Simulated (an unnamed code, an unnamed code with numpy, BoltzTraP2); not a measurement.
# Band extrema and thermoelectric coefficients of KAgF2 (invented, alpha-NaFeO2 type), part 2 of 2

Wanted: the gap, valleys, effective masses and constant-relaxation-time transport of KAgF2 (invented, alpha-NaFeO2 type).

unnamed code; DFT PBE, scalar-relativistic, plane waves, PAW.

So far, gap on the ground-state mesh (eV): step 2 (a first look on a coarse mesh) 1.87; step 3 (relaxation) 1.80; step 4 (tighter thresholds) 1.80; step 6 (effective masses) 1.80.

## (7) Boltzmann transport at constant relaxation time

The bands are interpolated by star functions and summed on a fine mesh. With rigid bands and one relaxation time τ, the Seebeck coefficient is free of τ and the conductivities scale with it.

This step: DFT PBE, scalar-relativistic, plane waves, PAW (unnamed code with numpy post-processing).

This step gave:

* hole density-of-states mass at 300 K: 31.7 m_e, all valleys
* electron density-of-states mass at 300 K: 0.566 m_e, all valleys; rough where light
* gap used: 1.796 eV

Rigid bands, constant relaxation time; rows that the mesh does not resolve are left out; y agrees with x. Transport, by row, the first 40 of 48 rows:

```tsv
T (K)	doping (cm^-3, + holes)	mu - E_VBM (eV)	S x (uV/K)	S z (uV/K)	sigma/tau x (1/(Ω m s))	sigma/tau z (1/(Ω m s))	kappa_e/tau x (W/(m K s))	kappa_e/tau z (W/(m K s))	S² sigma/tau x (W/(m K² s))	S² sigma/tau z (W/(m K² s))	R_H, B along z (cm³/C)	Lorenz number (1e-8 V²/K²)	conductivity mass (m_e)	minority/majority carriers	mean S with tau ~ 1/DOS (uV/K)
300	-1.00e21	2.367	-19.3	-15.3	4.25e19	3.15e19	3.09e14	2.27e14	1.58e10	7.34e9	-0.00625	2.42	0.726	7.60e-40	-6.7
300	-3.00e20	2.07	-39.4	-37.4	1.42e19	1.18e19	1.01e14	8.35e13	2.21e10	1.65e10	-0.0208	2.37	0.63	2.60e-34	-21.9
300	-1.00e20	1.928	-77.1	-75.6	4.98e18	4.25e18	3.33e13	2.83e13	2.96e10	2.43e10	-0.0624	2.23	0.595	1.80e-31	-50.4
300	-3.00e19	1.847	-146.2	-145.1	1.53e18	1.32e18	9.31e12	7.98e12	3.26e10	2.78e10	-0.208	2.03	0.58	1.40e-29	-109.4
300	-1.00e19	1.803	-228	-227	5.13e17	4.44e17	2.96e12	2.54e12	2.66e10	2.29e10	-0.624	1.92	0.575	2.30e-28	-185.2
300	-3.00e18	1.766	-326.7	-325.8	1.54e17	1.34e17	8.68e11	7.46e11	1.65e10	1.42e10	-2.08	1.87	0.573	3.20e-27	-281.1
300	-1.00e18	1.736	-419.9	-419	5.15e16	4.47e16	2.87e11	2.47e11	9.07e9	7.85e9	-6.24	1.86	0.573	3.10e-26	-373.3
300	-1.00e17	1.676	-617.6	-616.8	5.15e15	4.47e15	2.87e10	2.46e10	1.96e9	1.70e9	-62.4	1.85	0.572	3.20e-24	-570.6
300	1.00e17	0.2768	1084	1091	2.66e14	7.97e13	6.41e8	2.17e8	3.13e8	94900000	57	0.816	13.8	3.20e-24	1068
300	1.00e18	0.2173	885.4	892.6	2.66e15	7.97e14	6.41e9	2.17e9	2.09e9	6.35e8	5.7	0.816	13.8	3.20e-26	869.9
300	3.00e18	0.1889	790.7	797.9	7.99e15	2.39e15	1.92e10	6.51e9	4.99e9	1.52e9	1.9	0.816	13.8	3.50e-27	775.3
300	1.00e19	0.1578	687	694.2	2.66e16	7.97e15	6.41e10	2.17e10	1.26e10	3.84e9	0.57	0.816	13.8	3.20e-28	671.5
300	3.00e19	0.1293	592.3	599.5	7.98e16	2.39e16	1.92e11	6.51e10	2.80e10	8.59e9	0.19	0.817	13.8	3.50e-29	577
300	1.00e20	0.0981	488.6	495.8	2.65e17	7.95e16	6.40e11	2.17e11	6.33e10	1.95e10	0.0571	0.818	13.9	3.20e-30	473.6
300	3.00e20	0.0693	393.9	401.1	7.90e17	2.37e17	1.91e12	6.50e11	1.23e11	3.81e10	0.0191	0.821	14	3.50e-31	380.1
300	1.00e21	0.037	290.2	297.3	2.57e18	7.74e17	6.30e12	2.16e12	2.17e11	6.85e10	0.00577	0.831	14.3	3.00e-32	280.2
600	-1.00e21	2.362	-38.6	-29.7	4.23e19	3.10e19	6.06e14	4.24e14	6.31e10	2.73e10	-0.00625	2.36	0.732	1.60e-19	-13.6
600	-3.00e20	2.061	-76.7	-72.6	1.41e19	1.16e19	1.89e14	1.51e14	8.28e10	6.09e10	-0.0208	2.22	0.638	1.80e-16	-45.4
600	-1.00e20	1.911	-137.3	-134.2	4.90e18	4.14e18	6.03e13	4.97e13	9.23e10	7.46e10	-0.0625	2.04	0.606	9.60e-15	-97.9
600	-3.00e19	1.812	-225.2	-222.6	1.50e18	1.28e18	1.73e13	1.43e13	7.58e10	6.33e10	-0.208	1.91	0.594	2.20e-13	-180
600	-1.00e19	1.744	-314.8	-312.3	5.01e17	4.29e17	5.64e12	4.70e12	4.96e10	4.19e10	-0.625	1.86	0.591	2.40e-12	-267.3
600	-3.00e18	1.678	-416.7	-414.3	1.51e17	1.29e17	1.68e12	1.40e12	2.61e10	2.22e10	-2.08	1.84	0.589	2.90e-11	-368.2
600	-1.00e18	1.62	-510.8	-508.4	5.02e16	4.31e16	5.59e11	4.66e11	1.31e10	1.11e10	-6.25	1.84	0.589	2.70e-10	-462
600	-1.00e17	1.5	-709	-706.6	5.02e15	4.31e15	5.58e10	4.66e10	2.53e9	2.15e9	-62.5	1.84	0.589	2.70e-8	-660.1
600	1.00e17	0.5996	1117	1132	1.67e14	5.46e13	5.14e8	2.42e8	2.08e8	70000000	75.6	0.545	21.7	2.70e-8	-
600	1.00e18	0.4806	918.6	933.9	1.67e15	5.46e14	5.14e9	2.41e9	1.41e9	4.76e8	7.56	0.544	21.7	2.70e-10	935
600	3.00e18	0.4238	823.9	839.2	5.01e15	1.64e15	1.54e10	7.22e9	3.40e9	1.15e9	2.52	0.544	21.7	3.00e-11	840.3
600	1.00e19	0.3615	720.1	735.4	1.67e16	5.46e15	5.14e10	2.41e10	8.66e9	2.95e9	0.756	0.544	21.8	2.70e-12	736.6
600	3.00e19	0.3047	625.4	640.8	5.01e16	1.64e16	1.54e11	7.22e10	1.96e10	6.72e9	0.252	0.544	21.8	3.00e-13	641.9
600	1.00e20	0.2423	521.6	537	1.67e17	5.45e16	5.13e11	2.41e11	4.54e10	1.57e10	0.0757	0.545	21.8	2.70e-14	538.2
600	3.00e20	0.1851	426.7	442.2	4.98e17	1.63e17	1.54e12	7.23e11	9.07e10	3.19e10	0.0253	0.547	21.9	3.00e-15	443.6
600	1.00e21	0.1214	322.3	338	1.63e18	5.37e17	5.13e12	2.41e12	1.70e11	6.13e10	0.00764	0.555	22.2	2.60e-16	340
900	-1.00e21	2.353	-57.9	-42.3	4.19e19	3.00e19	8.81e14	5.59e14	1.41e11	5.38e10	-0.00626	2.27	0.743	1.10e-12	-21
900	-3.00e20	2.046	-109.7	-102.7	1.39e19	1.12e19	2.66e14	2.01e14	1.67e11	1.18e11	-0.0209	2.09	0.65	1.90e-10	-68.6
900	-1.00e20	1.883	-181.8	-176.4	4.80e18	4.00e18	8.53e13	6.69e13	1.59e11	1.24e11	-0.0626	1.94	0.622	4.70e-9	-135.3
900	-3.00e19	1.759	-276.1	-271.3	1.46e18	1.23e18	2.49e13	1.97e13	1.11e11	9.05e10	-0.209	1.86	0.611	7.70e-8	-226.3
900	-1.00e19	1.665	-367.9	-363.3	4.89e17	4.13e17	8.22e12	6.53e12	6.62e10	5.44e10	-0.626	1.84	0.608	7.80e-7	-316.9
900	-3.00e18	1.568	-470.6	-466	1.47e17	1.24e17	2.46e12	1.95e12	3.26e10	2.70e10	-2.09	1.83	0.607	9.00e-6	-419.2
900	-1.00e18	1.482	-565	-560.4	4.90e16	4.14e16	8.18e11	6.51e11	1.56e10	1.30e10	-6.25	1.82	0.606	8.20e-5	-513.4
900	-1.00e17	1.304	-762.1	-757.8	4.94e15	4.17e15	8.72e10	6.73e10	2.87e9	2.40e9	-62	1.91	0.606	0.0081	-711
```

Mean of the diagonal. The Seebeck coefficient by p-type doping:

```tsv
p-type doping (cm^-3)	300 K (μV/K)	600 K (μV/K)	900 K (μV/K)
1.0e17	1086	1122	420
1.0e18	888	924	925
3.0e18	793	829	840
1.0e19	689	725	737
3.0e19	595	630	643
1.0e20	491	527	539
3.0e20	396	432	444
1.0e21	293	328	340
```

The density of states has structure finer than the step of the table below, so its rows give means over 0.1 eV, whole bins alone (the curve runs from -1.5 to 3.28 eV). Peaks (eV: height): -1.00: 18.0, -0.74: 50.5, -0.22: 27.8, -0.04: 27.1.

The density of states by energy, zero at the valence-band maximum; means over each step:

energy (eV), density of states (states/eV/cell) and a bar:
```
     -1.3        0.0 
     -1.2        0.8 #
     -1.1        6.7 #########
     -1.0       14.0 ###################
     -0.9        7.1 ##########
     -0.8       21.9 ##############################
     -0.7        9.4 #############
     -0.6        0.0 
     -0.5        0.0 
     -0.4        0.0 
     -0.3        1.9 ###
     -0.2       15.5 #####################
     -0.1       14.6 ####################
      0.0        8.0 ###########
      0.1        0.0 
      0.2        0.0 
      0.3        0.0 
      0.4        0.0 
      0.5        0.0 
      0.6        0.0 
      0.7        0.0 
      0.8        0.0 
      0.9        0.0 
      1.0        0.0 
      1.1        0.0 
      1.2        0.0 
      1.3        0.0 
      1.4        0.0 
      1.5        0.0 
      1.6        0.0 
      1.7        0.0 
      1.8        0.0 
      1.9        0.1 
      2.0        0.1 
      2.1        0.1 
      2.2        0.2 
      2.3        0.2 
      2.4        0.2 
      2.5        0.3 
      2.6        0.3 
      2.7        0.4 #
      2.8        0.4 #
      2.9        0.4 #
      3.0        0.4 #
      3.1        0.5 #
      3.2        0.5 #
```

Settings: bands on 18×18×18 points, 3236 star functions (5 a point), sums on 120×120×120; no shift of the gap.

The thermal density-of-states mass of electrons, 0.57 mₑ, agrees with 0.56 mₑ from the curvature and the valley count.

## (8) BoltzTraP2

A public code on the same bands checks the own sums.

This step: DFT PBE, scalar-relativistic, plane waves, PAW; rigid bands, constant relaxation time (BoltzTraP2 26.3.1).

On the command line:

```sh
> btp2 -vv -n 2 interpolate -m 5 -e -0.1 -E 0.1 boltztrap.boltztrap
> btp2 -vv -n 2 integrate interpolation.bt2 250:800:250
```

Elapsed: 5.9 s, on 2 threads of Arm Neoverse V2, shared host; peak memory 0.74 GiB; 6.7 s of CPU time.

Resolved: 1.6 or more steps of the interpolation mesh to the thermal or Fermi wavevector, and some 400 points in the thermal shell; interpolated between the rows of .condtens and .halltens to the stated doping; y agrees with x. Transport, by row:

```tsv
T (K)	doping (cm^-3, + holes)	mu - E_VBM (eV)	S x (uV/K)	S z (uV/K)	sigma/tau x (1/(Ω m s))	sigma/tau z (1/(Ω m s))	kappa_e/tau x (W/(m K s))	kappa_e/tau z (W/(m K s))	R_H xyz, B along z (cm³/C)	resolved by the mesh
250	-1.00e21	2.368	-12.9	-14.1	4.39e19	3.18e19	2.49e14	1.90e14	-0.00605	yes
250	-3.00e20	2.07	-30.1	-30.6	1.45e19	1.19e19	8.37e13	7.05e13	-0.0204	yes
250	-1.00e20	1.93	-63.5	-63.5	4.91e18	4.26e18	2.87e13	2.41e13	-0.0634	yes
250	-3.00e19	1.851	-125.9	-126.8	1.55e18	1.32e18	7.90e12	6.80e12	-0.206	no
250	-1.00e19	1.81	-205	-204.6	5.30e17	4.54e17	2.50e12	2.17e12	-0.606	no
250	-1.00e18	1.753	-395.8	-394.1	5.40e16	4.66e16	2.40e11	2.11e11	-5.96	no
250	1.00e18	0.175	873.6	878.4	2.97e15	8.88e14	6.71e9	2.12e9	5.43	yes
250	1.00e19	0.1254	675.3	680.2	2.97e16	8.88e15	6.74e10	2.15e10	0.543	yes
250	3.00e19	0.1017	580.6	585.5	8.91e16	2.66e16	2.02e11	6.44e10	0.181	yes
250	1.00e20	0.0756	476.9	481.9	2.96e17	8.85e16	6.72e11	2.14e11	0.0543	yes
250	3.00e20	0.0516	382.5	387.4	8.81e17	2.64e17	2.00e12	6.39e11	0.0182	yes
250	1.00e21	0.0244	279.4	284.2	2.86e18	8.57e17	6.54e12	2.10e12	0.00548	yes
500	-1.00e21	2.364	-31.8	-25.7	4.25e19	3.13e19	5.07e14	3.63e14	-0.00623	yes
500	-3.00e20	2.065	-64.4	-61.1	1.42e19	1.17e19	1.61e14	1.31e14	-0.0208	yes
500	-1.00e20	1.919	-119.6	-117	4.90e18	4.18e18	5.19e13	4.32e13	-0.0628	yes
500	-3.00e19	1.826	-202.2	-201.1	1.51e18	1.29e18	1.48e13	1.23e13	-0.208	yes
500	-1.00e19	1.766	-290.1	-289.2	5.09e17	4.36e17	4.79e12	4.03e12	-0.619	yes
500	-1.00e18	1.662	-485.3	-484.3	5.12e16	4.39e16	4.72e11	3.98e11	-6.17	yes
500	1.00e18	0.3916	911.7	924.2	1.90e15	6.04e14	5.58e9	2.49e9	7.01	yes
500	1.00e19	0.2924	713.3	725.8	1.90e16	6.04e15	5.58e10	2.49e10	0.701	yes
500	3.00e19	0.245	618.6	631.1	5.69e16	1.81e16	1.67e11	7.47e10	0.234	yes
500	1.00e20	0.193	514.8	527.3	1.89e17	6.02e16	5.58e11	2.49e11	0.0702	yes
500	3.00e20	0.1453	419.9	432.5	5.65e17	1.80e17	1.67e12	7.47e11	0.0234	yes
500	1.00e21	0.0921	315.5	328.5	1.85e18	5.92e17	5.57e12	2.50e12	0.00708	yes
750	-1.00e21	2.358	-48.2	-36.6	4.21e19	3.06e19	7.46e14	4.99e14	-0.00625	yes
750	-3.00e20	2.055	-93.7	-88.2	1.40e19	1.14e19	2.28e14	1.78e14	-0.0208	yes
750	-1.00e20	1.899	-161.3	-157.1	4.84e18	4.08e18	7.31e13	5.89e13	-0.0626	yes
750	-3.00e19	1.787	-252.5	-249.3	1.48e18	1.26e18	2.12e13	1.72e13	-0.208	yes
750	-1.00e19	1.706	-343.2	-340.3	4.96e17	4.22e17	6.99e12	5.68e12	-0.623	yes
750	-1.00e18	1.553	-539.8	-537	4.98e16	4.24e16	6.94e11	5.65e11	-6.23	yes
750	1.00e18	0.6156	925.6	942.3	1.42e15	4.83e14	4.37e9	2.15e9	8.47	yes
750	1.00e19	0.4668	727.2	743.9	1.42e16	4.83e15	4.37e10	2.15e10	0.847	yes
750	3.00e19	0.3957	632.5	649.2	4.24e16	1.45e16	1.31e11	6.45e10	0.283	yes
750	1.00e20	0.3178	528.7	545.4	1.41e17	4.82e16	4.39e11	2.15e11	0.0848	yes
750	3.00e20	0.2464	433.8	450.6	4.22e17	1.44e17	1.32e12	6.45e11	0.0283	yes
750	1.00e21	0.167	329.2	346.4	1.39e18	4.76e17	4.38e12	2.15e12	0.00856	yes
```

## (9) Outcome

```yaml
gap: 1.796 eV, indirect
valence_band_maximum: L
conduction_band_minimum: Γ
electron_masses_m: 0.535, 0.536, 0.609
hole_masses_m: 2.49, 6.27, 44.8
hole_valleys: 3
seebeck_coefficient_at_300_k_n_type_1e19_cm_minus3_x_y_z: -228, -228, -227 µV/K
seebeck_coefficient_at_300_k_p_type_1e19_cm_minus3_x_y_z: 687, 687, 694 µV/K
```

In words: KAgF2 (invented, alpha-NaFeO2 type) has an indirect gap of 1.80 eV at this level, from L to Γ, with conductivity masses of 0.56 mₑ (from the curvature) for electrons and 5.1 mₑ for holes. The conduction valley is nearly isotropic. At 1e20 cm⁻³ and 300 K the power factor over τ is larger for holes, by a factor of 1.7; equal relaxation times are assumed, which favours heavy bands. Between 1e17 and 1e18 cm⁻³ the Seebeck coefficient of holes falls by 198 µV/K, the (k/e) ln 10 = 198 µV/K a decade of a non-degenerate gas. At 300 K and 1e18 cm⁻³ the holes give a Lorenz number of 0.82e-8 V²/K², against 1.86e-8 for one parabolic band: bands that are flat along one direction or narrow against kT pull it down (1.49e-8 in two dimensions). Holes this heavy tend to trap themselves as small polarons, for which band transport fails. Semilocal functionals usually give gaps that are too small, and light masses that are too light along with them. Spin–orbit coupling is left out, which can shift and split bands of the heavier elements. The structure was built on a prototype and is not known to exist; its stability against other structures was not tested. Heavy hole masses rest on level differences of a few meV, which the changing plane-wave count disturbs at this cutoff; they can be off by a quarter.

[Launcher and loader lines and one remark on files are left out of these logs.]

[Logs are printed without paths, hosts, clocks, repeated set-up lines and the standing remarks that a program may print on its own settings, such as how far it seeks lower states.]

[Hosts, paths, dates, database ids (printed as entryN), source tags and the programs' standing remarks are cut or masked in the printed files.]
